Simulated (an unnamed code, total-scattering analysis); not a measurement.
# Isotope substitution on H in aqueous ZnCl2

Two samples of aqueous ZnCl2 (30 H2O, 2 Zn2+ and 4 Cl-; O 31.2, H 62.5, Zn 2.1, Cl 4.2 atom %; 330 K, fixed volume (mean pressure 0.6 GPa); ρ₀ = 0.0946 Å⁻³) differ only in the isotope of H: D (b = 6.6681 fm) and H (b = -3.7395 fm). Other lengths: O 5.8037, Zn 5.68, Cl 9.5792 fm. The data are simulated by ab initio molecular dynamics with the unnamed code (PBE, plane waves, PAW default files, Langevin thermostat, no spin, fixed volume, H with the mass of D). The average runs over 0.61 ps of 96 atoms, so shells between rare elements are rough. Mean temperature 334 K, largest m.s.d. 0.89 Å², energy drift +1 meV an atom (last third less first, no steady trend), Langevin friction 10 ps⁻¹; the first quarter of the run is discarded. Start: last frame of a classical run of this cell at the same density and temperature. So short a stretch relaxes bonds and nearest shells but still remembers its start. It is a liquid as far as so short a run tells. The partials come from the cell's reciprocal vectors below 4 Å⁻¹ and from g(r) above; absorption, incoherent and inelastic scattering are left out. F(Q) = Σ ci cj bi bj (Sij − 1), in barn per steradian and atom:

```csv
Q (Å⁻¹),2H,1H,difference
0.9,-0.330,-0.161,-0.169
1.2,-0.299,-0.183,-0.115
1.5,-0.152,-0.186,0.034
1.8,0.291,-0.177,0.468
2.1,0.245,-0.149,0.395
2.4,0.212,-0.096,0.308
2.7,0.028,-0.024,0.052
3.0,-0.053,0.021,-0.074
3.3,-0.069,0.036,-0.106
3.6,-0.051,0.024,-0.075
3.9,-0.057,0.009,-0.066
4.2,-0.050,0.023,-0.073
4.5,-0.067,0.050,-0.117
4.8,-0.090,0.065,-0.155
5.1,-0.094,0.064,-0.158
5.4,-0.071,0.055,-0.125
5.7,-0.037,0.042,-0.079
6.0,-0.014,0.026,-0.040
6.3,-0.004,0.006,-0.010
6.6,0.004,-0.014,0.018
6.9,0.016,-0.029,0.045
7.2,0.024,-0.037,0.061
7.5,0.031,-0.040,0.071
7.8,0.046,-0.041,0.086
8.1,0.065,-0.036,0.101
8.4,0.071,-0.027,0.098
8.7,0.060,-0.016,0.077
9.0,0.044,-0.008,0.052
9.3,0.026,0.000,0.027
9.6,0.006,0.008,-0.002
9.9,-0.016,0.014,-0.029
10.2,-0.035,0.015,-0.050
10.5,-0.048,0.016,-0.064
10.8,-0.056,0.017,-0.073
```

The first difference in real space, ΔG(r), in barn (from the pair functions, so without the broadening of a finite Q range):

```
r (Å)  first difference G(r)
 0.50                 -0.420
 0.58                 -0.420
 0.66                 -0.420
 0.74                 -0.420
 0.82                 -0.420
 0.90                 -0.172
 0.98                  7.030
 1.06                  0.472
 1.14                 -0.417
 1.22                 -0.420
 1.30                 -0.420
 1.38                 -0.416
 1.46                 -0.307
 1.54                  0.027
 1.62                 -0.009
 1.70                 -0.160
 1.78                 -0.169
 1.86                 -0.179
 1.94                 -0.198
 2.02                 -0.181
 2.10                 -0.135
 2.18                 -0.126
 2.26                 -0.132
 2.34                 -0.141
 2.42                 -0.142
 2.50                 -0.173
 2.58                 -0.162
 2.66                 -0.159
 2.74                 -0.130
 2.82                 -0.092
 2.90                 -0.062
 2.98                 -0.024
 3.06                  0.025
 3.14                  0.072
 3.22                  0.094
 3.30                  0.105
 3.38                  0.108
 3.46                  0.092
 3.54                  0.086
```

**Question.** Which pairs survive in the difference, and what is the first shell of H?

Pairs without H cancel. ΔG(r) = Σ W [g(r) − 1] with W = 2 c(H) c(j) b(j) Δb, and c(H)² (b₁² − b₂²) for H–H: H–O 0.2359, H–H 0.1191, H–Zn 0.0154, H–Cl 0.0519 barn. At small r, ΔG → −ΣW = -0.422; in this finite cell the H–H term carries (N − 1)/N with N = 60 atoms of H, which gives -0.420.

The first feature, at 0.98 Å, is H–O. n = 4πρ₀ c(O)/W ∫ r² [ΔG − ΔG(0)] dr up to 1.26 Å gives 1.0 O around each H; the coordinates give 1.00 up to 1.26 Å.

Shells of H from the coordinates: O–H at 0.98 Å, 1.0 neighbours to 1.26 Å; H–H at 1.56 Å, 1.0 neighbours to 1.84 Å; H–Cl at 2.20 Å, 0.2 neighbours to 2.74 Å (first peaks with a usable minimum only). Counts average over all H, whatever molecule they sit on, and second peaks of a pair (H two bonds away, hydrogen bonds) add features between 1.5 and 2.5 Å that aren't listed. The structure is taken to be the same for both isotopes, which holds least well for H and D.

The run (unnamed code, dynamics of 810 steps, PBE, ZnH30Cl2O15, 96 atoms, k-mesh 1×1×1, cutoff 420 eV) took 47 min on 4 threads of Arm Neoverse V2, shared host.

[Logs are printed without paths, hosts, clocks, repeated set-up lines and the standing remarks that a program may print on its own settings, such as how far it seeks lower states.]
